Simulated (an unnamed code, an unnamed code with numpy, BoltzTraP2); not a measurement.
# Strain and the band edges of Cd2SeS (invented, CuAu-ordered zincblende type)

What does a small strain do to the gap and valleys of Cd2SeS (invented, CuAu-ordered zincblende type)? The cell was relaxed beforehand at this level; its volume lies 3.4 % over that of the starting entry.

Program: the unnamed code. Level of theory: DFT PBE, scalar-relativistic, plane waves, PAW. Results are calculated unless marked as measured.

## (1) Set-up

Symmetry: P-4m2, No. 115, tetragonal system. Conventional cell: a = 4.288 Å, b = 4.288 Å, c = 6.054 Å, α = 90.00°, β = 90.00°, γ = 90.00°. Nearest to S lie 4 Cd at 2.58 Å. Nearest to Se lie 4 Cd at 2.67 Å. Cd has 2 S at 2.58 Å and 2 Se at 2.67 Å nearest. Farther neighbours and most contacts between anions are not listed.

## (2) Tight relaxation

The runs that follow take small differences, which need a base closer to rest than an ordinary relaxation gives.

input.yaml reads:

```yaml
crystal:
  lattice:
    - [4.2875434936, 0.0, 0.0]
    - [0.0, 4.2875434936, 0.0]
    - [0.0, 0.0, 6.0543511772]
  atoms:
    - { symbol: S, position: [0.0, 0.0, 0.0] }
    - { symbol: Se, position: [0.5, 0.5, 0.5] }
    - { symbol: Cd, position: [0.0, 0.5, 0.2379895253] }
    - { symbol: Cd, position: [0.5, 0.0, 0.7620104747] }
kpoints:
  mp_grid: { grid: [6, 6, 6] }
hamiltonian:
  xc: pbe
scf:
  occupations: { method: fixed }
output:
  forces: true
  stress: true
  eigenvalues: true
relax:
  adjacent_minimum: "off"
  f_tol: 0.001
  max_steps: 60
  cell: { stress_tol: 0.01 }
```

On the command line:

```console
> dft run input.yaml --threads 2 --pin off --max-ram 5120MiB --backend cpu --events-out ev --progress --plain --runs-dir out
```

Numbers of over 12 decimals in the logs are rounded to 6 here.

The program printed:

```text
Engine: dft, aarch64-unknown-linux-gnu
Pseudopotentials: kind: paw
Pseudopotential: S, paw, valence charge 6, recommended cutoff 420 eV (normal), S.paw
Pseudopotential: Se, paw, valence charge 16, recommended cutoff 420 eV (normal), Se.paw
Pseudopotential: Cd, paw, valence charge 20, recommended cutoff 420 eV (normal), Cd.paw
Functional definition: PBE
  parameter kappa = 0.804
[...]
F+E_penalty+E_count = -22882.59884829 eV   max|allowed force component| = 5.006e-4 eV/Å   (the final SCF, on the basis selected at the relaxed cell)
  cell:  # Å, volume = 111.3061 Å³
    - [4.287100, 0.0, 0]
    - [0.0, 4.287100, 0.0]
    - [0, 0.0, 6.056083]
  atoms:
    - { symbol: S, position: [0, 0.0, 0.0] }
    - { symbol: Se, position: [0.5, 0.5, 0.5] }
    - { symbol: Cd, position: [0, 0.5, 0.237972] }
    - { symbol: Cd, position: [0.5, 0.0, 0.762028] }
[key lines of the parts left out:]
SCF converged after 7 iterations
Free energy (F): -22882.598848 eV
Fermi energy:    6.544103 eV
P = ⅓ Tr σ = -0.0011 GPa (-0.011 kbar)
```

Elapsed: 27 s, on 2 threads of Arm Neoverse V1, shared host; peak memory 0.44 GiB.

Little changed from the start: no atom moved by 0.005 Å and no cell edge by 0.1 %.

Numbers from this step:

| Property | Result |
| --- | --- |
| free energy | -22882.5988 eV |
| pressure | -0.001126 GPa |
| energy per atom | -5720.6497 eV |
| volume per atom | 27.83 Å³ |
| VBM k | 0, 0, 0 |
| CBM k | 0, 0, 0 |
| gap on the ground-state mesh | 0.7106 eV |
| direct gap on the ground-state mesh | 0.7106 eV |

## (3) Curvature at the band edges

The curvature is taken from levels at small steps around each extremum, in 13 directions and at two step lengths.

input.yaml reads:

```yaml
crystal:
  lattice:
    - [4.2870995595, 0.0, 0.0]
    - [0.0, 4.2870995595, 0.0]
    - [0.0, 0.0, 6.0560825748]
  atoms:
    - { symbol: S, position: [0.0, 0.0, 0.0] }
    - { symbol: Se, position: [0.5, 0.5, 0.5] }
    - { symbol: Cd, position: [0.0, 0.5, 0.2379723585] }
    - { symbol: Cd, position: [0.5, 0.0, 0.7620276415] }
kpoints:
  mp_grid: { grid: [6, 6, 6] }
hamiltonian:
  xc: pbe
scf:
  occupations: { method: gaussian, width: 0.01 }
  n_extra_bands: 10
output:
  eigenvalues: true
  eigenstates:
    kpoints:
      - [0.0, 0.0, 0.0]
      - [0.005458505, 0.0, 0.0]
      - [0.0, 0.005458505, 0.0]
      - [0.0, 0.0, 0.007710844]
      - [0.003859746, 0.003859746, 0.0]
      - [0.003859746, -0.003859746, 0.0]
      - [0.003859746, 0.0, 0.00545239]
      - [0.003859746, 0.0, -0.00545239]
      [... 151 more points cut here ...]
checkpoint:
  read: start.run
  write: ck
  compress: false
  write_wavefunctions: false
  write_every: 100000
```

The program printed:

```text
Warning: checkpoint.read: basis.xc_grid differs: saved 2, current 1 (points along each axis for each point of the dense box; where the key is left out runs that use forces, runs that use the stress, dielectric runs by a finite field, finite-displacement phonons, runs of phonons.displacement_patterns under a GGA or a meta-GGA, phonons by method: dfpt, dielectric runs by the response, runs on support functions, runs on [...]
[...]
--- Band table (eV; the first three rows and the last of 40) ---
  k-point 0: bands = [... 27 lower, 4.7807, 6.5001, 6.5441, 6.5441, 7.2547, 9.9517, 10.4805, 12.7494, ... 6 higher]
  k-point 1: bands = [... 27 lower, 4.8713, 5.8319, 6.4107, 6.4107, 7.9791, 10.0461, 10.5070, 12.4108, ... 6 higher]
  k-point 2: bands = [... 27 lower, 5.1135, 5.1135, 6.0872, 6.0872, 8.9689, 10.1811, 10.6095, 11.7247, ... 6 higher]
  k-point 39: bands = [... 27 lower, 4.4070, 4.4929, 4.4929, 4.5651, 11.4800, 11.4800, 11.7953, 11.8773, ... 6 higher]
[key lines of the parts left out:]
SCF converged after 2 iterations
Free energy (F): -22882.598923 eV
Fermi energy:    6.899455 eV
```

Elapsed: 38 s, on 2 threads; peak memory 0.59 GiB.

Numbers from this step:

| Item | Value |
| --- | --- |
| free energy | -22882.5989 eV |
| gap | 0.7106 eV |
| least direct gap at the extrema | 0.7106 eV |

Principal masses from central differences at 0.008 and 0.03 1/Å; none where several bands meet, where no mass tensor could be fitted or where the gap at the point is too small for a parabola. Band extrema:

```tsv
band	point	k1	k2	k3	valleys in the zone	degeneracy	E - E_VBM (eV)	direct gap there (eV)	m1 (m_e)	m2 (m_e)	m3 (m_e)	DOS mass of one valley (m_e)	conductivity mass (m_e)	non-parabolicity (1/eV)
conduction	Γ	0	0	0	1	1	0.7106	0.7106	0.0801	0.0801	0.0826	0.0809	0.0809	1.3
valence	Γ	0	0	0	1	2	0	0.7106	-	-	-	-	-	-
valence	R	0	-0.5	-0.5	2	1	-0.4444	2.932	0.229	3.04	18.3	2.34	0.632	-
```

The refined gap is 0.711 eV, within a few meV of the value on the ground-state mesh.

## (4) Strained cell: uniform, +0.5 %

Uniform scaling of the cell gives the volume potentials and the stiffness against it.

The cell differs from the one that the last finished run ended in (a 4.287 → 4.309 Å, b 4.287 → 4.309 Å, c 6.056 → 6.086 Å).

input.yaml reads:

```yaml
crystal:
  lattice:
    - [4.3085350573, 0.0, 0.0]
    - [0.0, 4.3085350573, 0.0]
    - [0.0, 0.0, 6.0863629877]
  atoms:
    - { symbol: S, position: [0.0, 0.0, 0.0] }
    - { symbol: Se, position: [0.5, 0.5, 0.5] }
    - { symbol: Cd, position: [0.0, 0.5, 0.2379723585] }
    - { symbol: Cd, position: [0.5, 0.0, 0.7620276415] }
kpoints:
  mp_grid: { grid: [6, 6, 4] }
hamiltonian:
  xc: pbe
scf:
  occupations: { method: gaussian, width: 0.01 }
  n_extra_bands: 8
output:
  forces: true
  stress: true
  eigenvalues: true
  eigenstates: { kpoints: [[0.0, 0.0, 0.0], [0.0, 0.0, 0.0]] }
  write_potential: true
  volumetric_format: npy
relax:
  adjacent_minimum: "off"
  f_tol: 0.002
  max_steps: 30
```

The program printed:

```text
[...]
k-point 29: bands = [... 27 lower, 4.2697, 4.3435, 4.3435, 4.4232, 11.2157, 11.2157, 11.5972, 11.6761, ... 4 higher]
--- Relaxed structure (3 steps of the walk, 3 accepted, 0 SCFs on fresh bases) ---
  F+E_penalty+E_count = -22882.59446941 eV   max|allowed force component| = 7.740e-6 eV/Å
  atoms:
    - { symbol: S, position: [0, 0.0, 0.0] }
    - { symbol: Se, position: [0.5, 0.5, 0.5] }
    - { symbol: Cd, position: [0, 0.5, 0.238100] }
    - { symbol: Cd, position: [0.5, 0.0, 0.761900] }
[key lines of the parts left out:]
SCF converged after 4 iterations
Free energy (F): -22882.594469 eV
Fermi energy:    6.684407 eV
P = ⅓ Tr σ = -0.7083 GPa (-7.083 kbar)
```

Wall time 20 s (2 threads); peak memory 0.42 GiB.

Hardly anything moved in the relaxation; the energy changed by under 0.2 meV an atom.

From the run's Fermi level; bands 1 to 31 are filled. Levels at the listed points:

```tsv
k1	k2	k3	band 29 (eV)	band 30 (eV)	band 31 (eV)	band 32 (eV)	band 33 (eV)	band 34 (eV)
0	0	0	-0.3829	-0.3397	-0.3397	0.3396	3.091	3.574
0	0	0	-0.3829	-0.3397	-0.3397	0.3396	3.091	3.574
```

The pressure is -0.71 GPa.

## (5) Strained cell: uniform, -0.5 %

The same strain reversed: the difference of the two runs gives the linear term.

The cell differs from the one that the last finished run ended in (a 4.309 → 4.266 Å, b 4.309 → 4.266 Å, c 6.086 → 6.026 Å).

input.yaml, as its differences from that of step 4:

```diff
@@ -2,5 +2,5 @@
   lattice:
-    - [4.3085350573, 0.0, 0.0]
-    - [0.0, 4.3085350573, 0.0]
-    - [0.0, 0.0, 6.0863629877]
+    - [4.2656640617, 0.0, 0.0]
+    - [0.0, 4.2656640617, 0.0]
+    - [0.0, 0.0, 6.0258021619]
   atoms:
```

The program printed:

```text
[...]
Crystal: 4 atoms, lattice volume = 109.645 Å³
Basis set: ecut = 420 eV, 2157 PW (Γ), exchange–correlation on 60×60×90 points (8 copies of the dense FFT grid, shifted against one another)
Bands: 39, of which v1, the nominal top of the filled ones, is band 31 counted from 1 (30 counted from 0)
Symmetry: 8 space group operations
[...]
k-point 29: bands = [... 27 lower, 4.5484, 4.6462, 4.6462, 4.7104, 11.7493, 11.7493, 11.9971, 12.0838, ... 4 higher]
--- Relaxed structure (3 steps of the walk, 3 accepted, 0 SCFs on fresh bases) ---
  F+E_penalty+E_count = -22882.59437980 eV   max|allowed force component| = 1.034e-5 eV/Å
  atoms:
    - { symbol: S, position: [0, 0.0, 0] }
    - { symbol: Se, position: [0.5, 0.5, 0.5] }
    - { symbol: Cd, position: [0, 0.5, 0.237871] }
    - { symbol: Cd, position: [0.5, 0.0, 0.762129] }
[key lines of the parts left out:]
SCF converged after 4 iterations
Free energy (F): -22882.594380 eV
Fermi energy:    7.119656 eV
P = ⅓ Tr σ = 0.7574 GPa (7.574 kbar)
```

Run time: 19 s. Hardware: 2 threads; peak memory 0.41 GiB; 37 s of CPU time.

No atom moved by 0.005 Å in the relaxation.

From the run's Fermi level; bands 1 to 31 are filled. Levels at the listed points:

```tsv
k1	k2	k3	band 29 (eV)	band 30 (eV)	band 31 (eV)	band 32 (eV)	band 33 (eV)	band 34 (eV)
0	0	0	-0.4151	-0.371	-0.371	0.3709	3.013	3.587
0	0	0	-0.4151	-0.371	-0.371	0.3709	3.013	3.587
```

The pressure is 0.76 GPa.

## (6) Strained cell: along x, +0.5 %

A stretch along x gives the potentials and stresses for that axis.

The cell differs from the one that the last finished run ended in (a 4.266 → 4.309 Å, b 4.266 → 4.287 Å, c 6.026 → 6.056 Å).

input.yaml, as its differences from that of step 5:

```diff
@@ -2,5 +2,5 @@
   lattice:
-    - [4.2656640617, 0.0, 0.0]
-    - [0.0, 4.2656640617, 0.0]
-    - [0.0, 0.0, 6.0258021619]
+    - [4.3085350573, 0.0, 0.0]
+    - [0.0, 4.2870995595, 0.0]
+    - [0.0, 0.0, 6.0560825748]
   atoms:
```

The program printed:

```text
[...]
Crystal: 4 atoms, lattice volume = 111.863 Å³
Basis set: ecut = 420 eV, 2173 PW (Γ), exchange–correlation on 60×60×90 points (8 copies of the dense FFT grid, shifted against one another)
Bands: 39, of which v1, the nominal top of the filled ones, is band 31 counted from 1 (30 counted from 0)
Symmetry: 4 space group operations
[...]
--- Relaxed structure (4 steps of the walk, 4 accepted, 0 SCFs on fresh bases) ---
  F+E_penalty+E_count = -22882.59755873 eV   max|allowed force component| = 2.483e-4 eV/Å
  atoms:
    - { symbol: S, position: [-1.1283628677302064e-19, 0.0, -0.000482042] }
    - { symbol: Se, position: [0.5, 0.5, 0.499501] }
    - { symbol: Cd, position: [1.2182469225560219e-19, 0.5, 0.238493] }
    - { symbol: Cd, position: [0.5, 0.0, 0.762488] }
[key lines of the parts left out:]
SCF converged after 4 iterations
Free energy (F): -22882.597559 eV
Fermi energy:    6.831010 eV
P = ⅓ Tr σ = -0.2442 GPa (-2.442 kbar)
```

It took 41 s on 2 threads; peak memory 0.46 GiB.

Hardly anything moved in the relaxation; the energy changed by under 0.2 meV an atom.

From the run's Fermi level; bands 1 to 31 are filled. Levels at the listed points:

```tsv
k1	k2	k3	band 29 (eV)	band 30 (eV)	band 31 (eV)	band 32 (eV)	band 33 (eV)	band 34 (eV)
0	0	0	-0.3926	-0.3665	-0.3463	0.3463	3.054	3.565
0	0	0	-0.3926	-0.3665	-0.3463	0.3463	3.054	3.565
```

## (7) Strained cell: along x, -0.5 %

The opposite sign, so that central differences cancel the even orders.

The cell differs from the one that the last finished run ended in (a 4.309 → 4.266 Å).

input.yaml, as its differences from that of step 6:

```diff
@@ -2,3 +2,3 @@
   lattice:
-    - [4.3085350573, 0.0, 0.0]
+    - [4.2656640617, 0.0, 0.0]
     - [0.0, 4.2870995595, 0.0]
```

The program printed:

```text
[...]
Crystal: 4 atoms, lattice volume = 110.750 Å³
Basis set: ecut = 420 eV, 2169 PW (Γ), exchange–correlation on 60×60×90 points (8 copies of the dense FFT grid, shifted against one another)
Bands: 39, of which v1, the nominal top of the filled ones, is band 31 counted from 1 (30 counted from 0)
Symmetry: 4 space group operations
[...]
k-point 47: bands = [... 27 lower, 4.4542, 4.5420, 4.5429, 4.6153, 11.5579, 11.5679, 11.8559, 11.9385, ... 4 higher]
--- Relaxed structure (4 steps of the walk, 4 accepted, 0 SCFs on fresh bases) ---
  F+E_penalty+E_count = -22882.59759731 eV   max|allowed force component| = 1.228e-3 eV/Å
  atoms:
    - { symbol: S, position: [0, 0, 0.000528543] }
    - { symbol: Se, position: [0.5, 0.500000, 0.500496] }
    - { symbol: Cd, position: [0, 0.500000, 0.237459] }
    - { symbol: Cd, position: [0.5, 0, 0.761516] }
[key lines of the parts left out:]
SCF converged after 2 iterations
Free energy (F): -22882.597597 eV
Fermi energy:    6.979106 eV
P = ⅓ Tr σ = 0.2446 GPa (2.446 kbar)
```

It took 42 s on 2 threads; peak memory 0.46 GiB.

No atom moved by 0.005 Å in the relaxation.

From the run's Fermi level; bands 1 to 31 are filled. Levels at the listed points:

```tsv
k1	k2	k3	band 29 (eV)	band 30 (eV)	band 31 (eV)	band 32 (eV)	band 33 (eV)	band 34 (eV)
0	0	0	-0.416	-0.3746	-0.3538	0.3538	3.035	3.593
0	0	0	-0.416	-0.3746	-0.3538	0.3538	3.035	3.593
```

## (8) Strained cell: along z, +0.5 %

A stretch along z gives the potentials and stresses for that axis.

The cell differs from the one that the last finished run ended in (a 4.266 → 4.287 Å, c 6.056 → 6.086 Å).

input.yaml, as its differences from that of step 7:

```diff
@@ -2,5 +2,5 @@
   lattice:
-    - [4.2656640617, 0.0, 0.0]
+    - [4.2870995595, 0.0, 0.0]
     - [0.0, 4.2870995595, 0.0]
-    - [0.0, 0.0, 6.0560825748]
+    - [0.0, 0.0, 6.0863629877]
   atoms:
```

The program printed:

```text
[...]
Crystal: 4 atoms, lattice volume = 111.863 Å³
Basis set: ecut = 420 eV, 2173 PW (Γ), exchange–correlation on 60×60×90 points (8 copies of the dense FFT grid, shifted against one another)
Bands: 39, of which v1, the nominal top of the filled ones, is band 31 counted from 1 (30 counted from 0)
Symmetry: 8 space group operations
[...]
k-point 29: bands = [... 27 lower, 4.3611, 4.4401, 4.4401, 4.5211, 11.3790, 11.3790, 11.7168, 11.7958, ... 4 higher]
--- Relaxed structure (3 steps of the walk, 3 accepted, 0 SCFs on fresh bases) ---
  F+E_penalty+E_count = -22882.59771961 eV   max|allowed force component| = 8.788e-6 eV/Å
  atoms:
    - { symbol: S, position: [0, 0.0, 0] }
    - { symbol: Se, position: [0.5, 0.5, 0.5] }
    - { symbol: Cd, position: [0, 0.5, 0.238077] }
    - { symbol: Cd, position: [0.5, 0.0, 0.761923] }
[key lines of the parts left out:]
SCF converged after 4 iterations
Free energy (F): -22882.597720 eV
Fermi energy:    6.830315 eV
P = ⅓ Tr σ = -0.2432 GPa (-2.432 kbar)
```

Run time: 21 s. Hardware: 2 threads; peak memory 0.41 GiB.

From the run's Fermi level; bands 1 to 31 are filled. Levels at the listed points:

```tsv
k1	k2	k3	band 29 (eV)	band 30 (eV)	band 31 (eV)	band 32 (eV)	band 33 (eV)	band 34 (eV)
0	0	0	-0.4062	-0.3474	-0.3474	0.3473	3.072	3.603
0	0	0	-0.4062	-0.3474	-0.3474	0.3473	3.072	3.603
```

## (9) Strained cell: along z, -0.5 %

The opposite sign, so that central differences cancel the even orders.

The cell differs from the one that the last finished run ended in (c 6.086 → 6.026 Å).

input.yaml, as its differences from that of step 8:

```diff
@@ -4,3 +4,3 @@
     - [0.0, 4.2870995595, 0.0]
-    - [0.0, 0.0, 6.0863629877]
+    - [0.0, 0.0, 6.0258021619]
   atoms:
```

The program printed:

```text
[...]
Crystal: 4 atoms, lattice volume = 110.750 Å³
Basis set: ecut = 420 eV, 2165 PW (Γ), exchange–correlation on 60×60×90 points (8 copies of the dense FFT grid, shifted against one another)
Bands: 39, of which v1, the nominal top of the filled ones, is band 31 counted from 1 (30 counted from 0)
Symmetry: 8 space group operations
[...]
k-point 29: bands = [... 27 lower, 4.4542, 4.5469, 4.5469, 4.6103, 11.5821, 11.5821, 11.8753, 11.9602, ... 4 higher]
--- Relaxed structure (2 steps of the walk, 2 accepted, 0 SCFs on fresh bases) ---
  F+E_penalty+E_count = -22882.59767135 eV   max|allowed force component| = 1.681e-3 eV/Å
  atoms:
    - { symbol: S, position: [0, 0.0, 0] }
    - { symbol: Se, position: [0.5, 0.5, 0.500000] }
    - { symbol: Cd, position: [0, 0.5, 0.237857] }
    - { symbol: Cd, position: [0.5, 0.0, 0.762143] }
[key lines of the parts left out:]
SCF converged after 5 iterations
Free energy (F): -22882.597671 eV
Fermi energy:    6.969691 eV
P = ⅓ Tr σ = 0.2434 GPa (2.434 kbar)
```

Elapsed: 15 s, on 2 threads; peak memory 0.41 GiB; 29 s of CPU time.

From the run's Fermi level; bands 1 to 31 are filled. Levels at the listed points:

```tsv
k1	k2	k3	band 29 (eV)	band 30 (eV)	band 31 (eV)	band 32 (eV)	band 33 (eV)	band 34 (eV)
0	0	0	-0.3919	-0.3631	-0.3631	0.363	3.032	3.559
0	0	0	-0.3919	-0.3631	-0.3631	0.363	3.032	3.559
```

## (10) Deformation potentials

Levels of different cells share no zero. Differences between bands need none; single edges are taken against the potential at the nuclei and a deep semicore band.

This step: DFT PBE, scalar-relativistic, plane waves, PAW (unnamed code with numpy post-processing).

Numbers from this step:

* conduction volume potential: -3.569 eV, from the deepest semicore band
* valence volume potential: -1.483 eV, from the deepest semicore band
* longitudinal constants: 75.7, 75.7, 60.9 GPa, along x, y and z of the run's Cartesian frame, ions relaxed
* modulus for uniform scaling (Voigt): 48.9 GPa
* bulk modulus: 48.9 GPa
* volume deformation potential of the gap: -2.085 eV, dE_gap/dlnV
* pressure coefficient of the gap: 42.7 meV/GPa

Central differences at +-0.005; hydro per unit volume strain; mean over a degenerate set; potential at the nuclei: smooth potential under a Gaussian of 0.2 Å, mean over atoms; neither reference gives absolute potentials; axial rows are left out, since a level close to the edge can cross it under strain. Deformation, by row:

```tsv
strain	band	point	kx (Å⁻¹)	ky (Å⁻¹)	kz (Å⁻¹)	dE/d(strain), from the electrostatic potential at the nuclei (eV)	the same from the deepest semicore band (eV)	lowest branch less the mean (eV)	highest branch less the mean (eV)
hydro	conduction	Γ	0	0	0	-3.955	-3.569	-	-
hydro	valence	Γ	0	0	0	-1.87	-1.483	0	0
```

One per cent more volume, by uniform scaling, moves the gap of 0.71 eV by -21 meV.

## (11) Outcome

```json
{"conduction volume potential": "-3.569 eV, from the deepest semicore band", "valence volume potential": "-1.483 eV, from the deepest semicore band", "longitudinal constants": "75.7, 75.7, 60.9 GPa, along x, y and z of the run's Cartesian frame, ions relaxed", "modulus for uniform scaling (Voigt)": "48.9 GPa", "bulk modulus": "48.9 GPa", "volume deformation potential of the gap": "-2.085 eV, dE_gap/dlnV", "pressure coefficient of the gap": "42.7 meV/GPa"}
```

The gap changes by -2.08 eV per unit of uniform volume strain, and by 43 meV per GPa of hydrostatic pressure. Uniform shrinking of the cell opens the gap. Differences between bands need no reference. Shifts of a single edge depend on the reference, and neither one used here is absolute. Spin–orbit coupling is left out, which can shift and split bands of the heavier elements. The structure was built on a prototype and is not known to exist; its stability against other structures was not tested.

[Launcher and loader lines and one remark on files are left out of these logs.]

[Logs are printed without paths, hosts, clocks, repeated set-up lines and the standing remarks that a program may print on its own settings, such as how far it seeks lower states.]

[Hosts, paths, dates, database ids (printed as entryN), source tags and the programs' standing remarks are cut or masked in the printed files.]
